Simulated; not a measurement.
# Scatterers in a linear Li chain, part 4 of 5

Which defect blocks the current most, and in which spin?

DFT PBE, plane waves, PAW; relaxation of a chain's period (the session's first sound run).

So far, conductance of the junction (G₀): step 5 (the open system, 13 atoms, spin collinear) 0.0207. Also absolute moment (μB): step 4 (relaxation of the scattering region, 13 atoms, spin …) 13.9.

### Step 6. Relaxing the junction, 15 atoms, spin none

This step: DFT PBE, plane waves, PAW; relaxation of a junction in a chain, ends held.

System of this step: linear Li chain, HH set into the chain. The cell holds 15 atoms: 13 Li and 2 H. Cell: a = 7.500 Å, b = 7.500 Å, c = 40.639 Å, α = 90.0°, β = 90.0°, γ = 90.0°. Regions: held atoms, 7 atoms (7 Li); free atoms, 8 atoms (6 Li and 2 H). Vacuum lies along a and b. The structure's axis is c.

8 atoms at the defect are free to relax, while 7 stay where the perfect chain has them, so that the ends still repeat as a lead.

The input, input.yaml:

```yaml
crystal:
  lattice:
    - [7.5, 0.0, 0.0]
    - [0.0, 7.5, 0.0]
    - [0.0, 0.0, 40.6385893765]
  atoms:
    - { symbol: Li, position: [0.5, 0.5, 0.0] }
    - { symbol: Li, position: [0.5, 0.5, 0.07410234] }
    - { symbol: Li, position: [0.5, 0.5, 0.14820468] }
    - { symbol: Li, position: [0.5, 0.5, 0.22230702] }
    - { symbol: Li, position: [0.5, 0.5, 0.29640936] }
    - { symbol: Li, position: [0.5, 0.5, 0.3705117] }
    - { symbol: Li, position: [0.5, 0.5, 0.44461404] }
    - { symbol: Li, position: [0.5, 0.5, 0.55538596] }
    - { symbol: Li, position: [0.5, 0.5, 0.6294883] }
    - { symbol: Li, position: [0.5, 0.5, 0.70359064] }
    - { symbol: Li, position: [0.5, 0.5, 0.77769298] }
    - { symbol: Li, position: [0.5, 0.5, 0.85179532] }
    - { symbol: Li, position: [0.5, 0.5, 0.92589766] }
    - { symbol: H, position: [0.5, 0.5, 0.481783145] }
    - { symbol: H, position: [0.5, 0.5, 0.502699225] }
kpoints:
  mp_grid: { grid: [1, 1, 2] }
scf:
  occupations: { method: fermi_dirac, width: 0.05 }
hamiltonian:
  xc: pbe
relax:
  constraints: [{ sites: [0, 1, 2, 3, 10, 11, 12] }]
  f_tol: 0.03
  max_steps: 40
```

Launch:

```sh
dft run input.yaml --threads 4 --pin off --max-ram 8192MiB --backend cpu --events-out ev --progress --plain --runs-dir out
```

Numbers of over 12 decimals in the logs are rounded to 6 here.

Log:

```text
[...]
Crystal: 15 atoms, lattice volume = 2285.921 Å³
Basis set: ecut = 420 eV, 44703 PW (Γ), exchange–correlation on 108×108×576 points (8 copies of the dense FFT grid, shifted against one another)
Bands: 36, of which v1, the nominal top of the filled ones, is band 21 counted from 1 (20 counted from 0)
Symmetry: 8 space group operations
[...]
k-points: 2
[...]
SCF iter   1: F=—  HF=-2679.740486 eV  |F-HF|=—  |Δ(HF+E_count)|=         —  Δρ=2.78e-3  dr2=7.19e0  ethr=1.77e-3  ⟨swp⟩=21.0  Hψ=594  notcnv=0  defer=3
[...]
SCF iter   8: F=-2679.348803 eV  HF=-2679.348803 eV  |F-HF|=7.73e-7  |Δ(HF+E_count)|=   7.40e-6  Δρ=7.52e-6  dr2=5.20e-6  ethr=5.49e-8  ⟨swp⟩=5.0  Hψ=161  notcnv=0
SCF 1 converged in 8 iterations: F = -2679.348803 eV  dr2 = 5.20e-6
[...]
relax step   1: F+E_penalty+E_count = -2679.34880260 eV  Δ(F+E_penalty+E_count) = +0.000e0 eV  max|allowed force component| = 2.412e0 eV/Å  Δτ_max = 0.0000 Å  (8 SCF iters, dr2 threshold 2.25e-5 eV, accepted)
[...]
SCF iter   5: F=-2679.588087 eV  HF=-2679.588079 eV  |F-HF|=7.90e-6  |Δ(HF+E_count)|=   8.36e-5  Δρ=1.40e-5  dr2=1.03e-5  ethr=2.12e-7  ⟨swp⟩=4.0  Hψ=177  notcnv=0
SCF 2 converged in 5 iterations: F = -2679.588087 eV  dr2 = 1.03e-5
relax step   2: F+E_penalty+E_count = -2679.58808684 eV  Δ(F+E_penalty+E_count) = -2.393e-1 eV  max|allowed force component| = 1.185e0 eV/Å  Δτ_max = 0.1050 Å  (5 SCF iters, dr2 threshold 1.00e-4 eV, accepted)
[...]
SCF iter   1: F=—  HF=-2679.750176 eV  |F-HF|=—  |Δ(HF+E_count)|=         —  Δρ=1.52e-3  dr2=1.50e-1  ethr=6.55e-4  ⟨swp⟩=1.0  Hψ=315  notcnv=0  defer=4
eigensolver tolerance schedule: the retry pair's looser diagonalisation over-reported the residual by 0.79 of it (diagonalisation noise at 0.27 of the residual, at the tolerance the schedule requests for it); recorded, not acted on — ethr = c·dr2/N_el stays at c = 1.0e-1
[...]
SCF iter   2: F=—  HF=-2679.729984 eV  |F-HF|=—  |Δ(HF+E_count)|=   2.02e-2  Δρ=3.55e-4  dr2=7.59e-3  ethr=3.65e-4  ⟨swp⟩=2.0  Hψ=110  notcnv=0  defer=4
[...]
SCF iter   5: F=-2679.733725 eV  HF=-2679.733720 eV  |F-HF|=4.85e-6  |Δ(HF+E_count)|=   4.36e-5  Δρ=1.70e-5  dr2=1.93e-5  ethr=2.14e-7  ⟨swp⟩=3.0  Hψ=203  notcnv=0
SCF 3 converged in 5 iterations: F = -2679.733725 eV  dr2 = 1.93e-5
[...]
relax step   3: F+E_penalty+E_count = -2679.73372490 eV  Δ(F+E_penalty+E_count) = -1.456e-1 eV  max|allowed force component| = 6.782e-1 eV/Å  Δτ_max = 0.2000 Å  (5 SCF iters, dr2 threshold 8.77e-5 eV, accepted)
[...]
relax step   4: F+E_penalty+E_count = -2679.77179808 eV  Δ(F+E_penalty+E_count) = -3.807e-2 eV  max|allowed force component| = 2.760e-1 eV/Å  Δτ_max = 0.1018 Å  (5 SCF iters, dr2 threshold 1.00e-4 eV, accepted)
[...]
relax step   5: F+E_penalty+E_count = -2679.77908635 eV  Δ(F+E_penalty+E_count) = -7.288e-3 eV  max|allowed force component| = 7.929e-2 eV/Å  Δτ_max = 0.0554 Å  (5 SCF iters, dr2 threshold 1.26e-5 eV, accepted)
[...]
relax step   6: F+E_penalty+E_count = -2679.78351618 eV  Δ(F+E_penalty+E_count) = -4.430e-3 eV  max|allowed force component| = 4.075e-2 eV/Å  Δτ_max = 0.0856 Å  (7 SCF iters, accepted)
SCF iter   1: F=—  HF=-2679.785149 eV  |F-HF|=—  |Δ(HF+E_count)|=         —  Δρ=5.51e-4  dr2=4.93e-3  ethr=1.49e-4  ⟨swp⟩=3.0  Hψ=153  notcnv=0  defer=1
[...]
SCF iter   6: F=-2679.783887 eV  HF=-2679.783887 eV  |F-HF|=1.80e-9  |Δ(HF+E_count)|=   8.20e-8  Δρ=5.06e-7  dr2=2.13e-8  ethr=2.44e-10  ⟨swp⟩=5.0  Hψ=183  notcnv=0
SCF 7 converged in 6 iterations: F = -2679.783887 eV  dr2 = 2.13e-8
relax step   7: F+E_penalty+E_count = -2679.78388747 eV  Δ(F+E_penalty+E_count) = -3.713e-4 eV  max|allowed force component| = 8.637e-3 eV/Å  Δτ_max = 0.0271 Å  (6 SCF iters, accepted)
SCF converged after 6 iterations
Free energy (F): -2679.783887 eV
[...]
Internal energy: -2679.705158 eV  (E = F + TS)
E sigma→0 (E₀):  -2679.744523 eV
Entropy (-TS):   -0.078729 eV (-5.249 meV/atom)
Fermi energy:    -2.718632 eV
[...]
--- Forces (eV/Å), atoms counted from 1 ---
  atom   1  Li     0.00000000     0.00000000    -0.00017749
  atom   2  Li    -0.00000000     0.00000000     0.01364111
  atom   3  Li    -0.00000000     0.00000000    -0.03267001
  atom   4  Li    -0.00000000     0.00000000    -0.07033824
  atom   5  Li    -0.00000000     0.00000000     0.00081849
  atom   6  Li     0.00000000     0.00000000     0.00022482
  atom   7  Li    -0.00000000     0.00000000     0.00178781
  atom   8  Li    -0.00000000     0.00000000     0.00015050
  atom   9  Li     0.00000000     0.00000000     0.00229842
  atom  10  Li    -0.00000000     0.00000000    -0.00187580
  atom  11  Li     0.00000000     0.00000000     0.06154068
  atom  12  Li     0.00000000     0.00000000     0.03202852
  atom  13  Li     0.00000000     0.00000000    -0.01322412
  atom  14  H     -0.00000000     0.00000000     0.00863732
  atom  15  H      0.00000000     0.00000000    -0.00284482
  max |Σ_I F_I| component: 2.80e-6 eV/Å
--- Relaxed structure (7 steps of the walk, 7 accepted, 0 SCFs on fresh bases) ---
  F+E_penalty+E_count = -2679.78388747 eV   max|allowed force component| = 8.637e-3 eV/Å
  atoms:
    - { symbol: Li, position: [0.5, 0.5, 0.0] }
    - { symbol: Li, position: [0.5, 0.5, 0.07410234] }
    - { symbol: Li, position: [0.5, 0.5, 0.14820468] }
    - { symbol: Li, position: [0.5, 0.5, 0.222307] }
    - { symbol: Li, position: [0.5, 0.5, 0.292650] }
    - { symbol: Li, position: [0.5, 0.5, 0.365740] }
    - { symbol: Li, position: [0.5, 0.5, 0.434194] }
    - { symbol: Li, position: [0.5, 0.5, 0.565069] }
    - { symbol: Li, position: [0.5, 0.5, 0.633683] }
    - { symbol: Li, position: [0.5, 0.5, 0.707113] }
    - { symbol: Li, position: [0.5, 0.5, 0.77769298] }
    - { symbol: Li, position: [0.5, 0.5, 0.85179532] }
    - { symbol: Li, position: [0.5, 0.5, 0.92589766] }
    - { symbol: H, position: [0.5, 0.5, 0.489889] }
    - { symbol: H, position: [0.5, 0.5, 0.508916] }
```

Wall time 7.8 s (4 threads of AMD EPYC 9R45, shared host); peak memory 1.6 GiB; 28 s of CPU time.

Step by step:

```
step  energy less that of the first step (eV)  largest force component (eV/Å)
   1                                   0.0000                          2.4120
   2                                  -0.2393                          1.1849
   3                                  -0.3849                          0.6782
   4                                  -0.4230                          0.2760
   5                                  -0.4303                          0.0793
   6                                  -0.4347                          0.0407
   7                                  -0.4351                          0.0086
```

The run keeps the 8 symmetry operations that it works with, so distortions that break them were not tested.

The atoms that moved most (Å):

```
atom     dx     dy      dz  length
 Li7  0.000  0.000  -0.423   0.423
 Li8  0.000  0.000   0.393   0.393
 H14  0.000  0.000   0.329   0.329
 H15  0.000  0.000   0.253   0.253
 Li6  0.000  0.000  -0.194   0.194
 Li9  0.000  0.000   0.170   0.170
 Li5  0.000  0.000  -0.153   0.153
Li10  0.000  0.000   0.143   0.143
```

Numbers from this step:

```
energy at zero smearing : -2679.7445 eV
```

The largest force component on a free atom ends at 0.009 eV/Å, under the limit of 0.03. The first H ends nearest to H at 0.77 Å.

### Step 7. Transmission, 15 atoms, spin none

This step: DFT PBE, plane waves, PAW; transmission of a junction in a chain.

The transmission is computed for this geometry, without spin, unlike the transmission run before.

The input, input.yaml:

```yaml
crystal:
  lattice:
    - [7.5, 0.0, 0.0]
    - [0.0, 7.5, 0.0]
    - [0.0, 0.0, 40.6385893765]
  atoms:
    - { symbol: Li, position: [0.5, 0.5, 0.0] }
    - { symbol: Li, position: [0.5, 0.5, 0.07410234] }
    - { symbol: Li, position: [0.5, 0.5, 0.14820468] }
    - { symbol: Li, position: [0.5, 0.5, 0.22230702] }
    - { symbol: Li, position: [0.5, 0.5, 0.2926498657] }
    - { symbol: Li, position: [0.5, 0.5, 0.3657396064] }
    - { symbol: Li, position: [0.5, 0.5, 0.434194159] }
    - { symbol: Li, position: [0.5, 0.5, 0.5650687003] }
    - { symbol: Li, position: [0.5, 0.5, 0.6336828732] }
    - { symbol: Li, position: [0.5, 0.5, 0.7071127824] }
    - { symbol: Li, position: [0.5, 0.5, 0.77769298] }
    - { symbol: Li, position: [0.5, 0.5, 0.85179532] }
    - { symbol: Li, position: [0.5, 0.5, 0.92589766] }
    - { symbol: H, position: [0.5, 0.5, 0.4898893286] }
    - { symbol: H, position: [0.5, 0.5, 0.5089156078] }
kpoints:
  mp_grid: { grid: [1, 1, 3] }
scf:
  occupations: { method: fermi_dirac, width: 0.05 }
hamiltonian:
  xc: pbe
output:
  transmission:
    e_range: [-2, 2]
    de: 0.035
    kmesh: [1, 1]
    reduced_basis: true
    leads: [[12, 0]]
  dos: { projected: true, e_range: [-4, 3] }
  write_potential: true
  write_density: true
  volumetric_format: npy
```

Log:

```text
[...]
Crystal: 15 atoms, lattice volume = 2285.921 Å³
Basis set: ecut = 420 eV, 44703 PW (Γ)
Bands: 36, of which v1, the nominal top of the filled ones, is band 21 counted from 1 (20 counted from 0)
Symmetry: 8 space group operations
[...]
k-points: 2 of 3 (time reversal used)
[...]
SCF iter   1: F=—  HF=-2680.026160 eV  |F-HF|=—  |Δ(HF+E_count)|=         —  Δρ=1.79e-3  dr2=2.97e0  ethr=1.77e-3  ⟨swp⟩=22.0  Hψ=552  notcnv=0
[...]
SCF iter   9: F=-2679.783348 eV  HF=-2679.783348 eV  |F-HF|=3.11e-9  |Δ(HF+E_count)|=   7.85e-8  Δρ=5.19e-7  dr2=2.41e-8  ethr=2.44e-10  ⟨swp⟩=33.0  Hψ=493  notcnv=0
SCF 1 converged in 9 iterations: F = -2679.783348 eV  dr2 = 2.41e-8
[...]
transmission: 51 of 306 steps passed
transmission: 102 of 306 steps passed
[...]
transmission: 306 of 306 steps passed
[...]
SCF converged after 9 iterations
Free energy (F): -2679.783348 eV
[...]
Internal energy: -2679.702630 eV  (E = F + TS)
E sigma→0 (E₀):  -2679.742989 eV
Entropy (-TS):   -0.080718 eV (-5.381 meV/atom)
Fermi energy:    -2.719042 eV
[...]
--- Band table (eV) ---
  k-point 0: bands = [... 17 lower, -3.2633, -3.0833, -2.9547, -2.6842, -2.5243, -2.1657, -2.0208, -1.6187, ... 11 higher]
  k-point 1: bands = [... 17 lower, -3.2409, -3.1167, -2.9121, -2.7380, -2.4610, -2.2469, -1.9270, -1.7333, ... 11 higher]
--- Transmission ---
  basis      : 497 plane waves across, 51 finite elements along
  points     : 1, standing for a mesh of 1 x 1
[...]
filled         : 6.1 meV over the level at which it is neutral
    channels       : 1.000000e0 a spin
[...]
junction   : crystal 0 to crystal 0, 1.51 to 39.13 Å
    transmission   : 2.403484e-1 a spin
    error estimate : 7.520622e-5 a spin from the reduction of the transverse basis, at the most 3.829751e-3 at 1.780000 eV
    conductance    : 3.3046e13 S/m² at 300 K (3.3043e13 on every other energy)
[...]
resistance     : 2.3001e-2 Ω µm² beyond half of each lead's own
```

It took 9.6 s on 4 threads; peak memory 1.5 GiB; 34 s of CPU time.

Numbers from this step:

```yaml
energy_at_zero_smearing: -2679.7430 eV
transmission_at_the_energy_nearest_the_fermi_level_one_spin: 0.2403
step_of_the_lead_s_hamiltonian: 12.5 meV
conductance_of_the_junction: 0.2399 G₀
```

Table of transmission, one spin by energy, zero at the Fermi level:

```
energy (eV)  transmission, one spin
     -2.000                       0
     -1.790                       0
     -1.615                       0
     -1.405                       0
     -1.195                       0
     -0.985                       0
     -0.810                       0
     -0.600                  0.0932
     -0.390                   0.173
     -0.215                   0.206
     -0.005                   0.240
      0.205                   0.254
      0.415                   0.319
      0.590                   0.407
      0.800                   0.521
      1.010                   0.685
      1.185                   0.884
      1.325                   0.958
      1.395                       0
      1.605                       0
      1.815                   0.794
```

Open channels of the lead, one spin against energy, zero at the Fermi level:

energy (eV), open channels of the lead, one spin and a bar:
```
    -2.00       0.00 
    -1.90       0.00 
    -1.79       0.00 
    -1.69       0.00 
    -1.58       0.00 
    -1.48       0.00 
    -1.37       0.00 
    -1.23       0.00 
    -1.12       0.00 
    -1.02       0.00 
    -0.92       0.00 
    -0.81       0.00 
    -0.70       1.00 ###############
    -0.60       1.00 ###############
    -0.49       1.00 ###############
    -0.39       1.00 ###############
    -0.28       1.00 ###############
    -0.18       1.00 ###############
    -0.07       1.00 ###############
    -0.01       1.00 ###############
     0.07       1.00 ###############
     0.17       1.00 ###############
     0.28       1.00 ###############
     0.38       1.00 ###############
     0.48       1.00 ###############
     0.59       1.00 ###############
     0.69       1.00 ###############
     0.80       1.00 ###############
     0.91       1.00 ###############
     1.01       1.00 ###############
     1.11       1.00 ###############
     1.22       1.00 ###############
     1.36       1.00 ###############
     1.47       0.00 
     1.57       0.00 
     1.68       0.00 
     1.78       2.00 ##############################
     1.89       2.00 ##############################
     1.99       2.00 ##############################
```

Projected DOS an atom over height of the atomic layer and energy from the Fermi level. Layers: Li Li Li Li Li Li Li H H Li Li Li Li Li Li (hydrogen named only where alone); broadened by a Gaussian of 0.15 eV, since few k-points sample the long cell.

Ten even steps from '0' (0.00 states/eV) to '9' (1.76 states/eV), each cell a mean:
```
000000022000000
111112122121111
122112111131122
223312200221332
232421300312423
333240400404233
444351500515344
655636600663655
777679500597777
334454100145443
000000000000000
000000000000000
000000000000000
000000000000000
000000000000000
000000000000000
000000000000000
000000000000000
000000000000000
000000000000000
000000000000000
000000000000000
```
Columns: height of the atomic layer (Å) from 0 to 37.6 (not evenly spaced); rows upwards: energy from the Fermi level (eV) from -3.98 to 1.47.

The conductance is 0.240 G₀, with 1 channel a spin open in the lead. The lead's Hamiltonian steps by 12.5 meV, which the program lets pass, though it counts in the error estimate.

[end of part 4 of 5]

[Logs are printed without paths, hosts, clocks, repeated set-up lines and the standing remarks that a program may print on its own settings, such as how far it seeks lower states.]

[Hosts, paths, dates, database ids (printed as entryN), source tags and the programs' standing remarks are cut or masked in the printed files.]
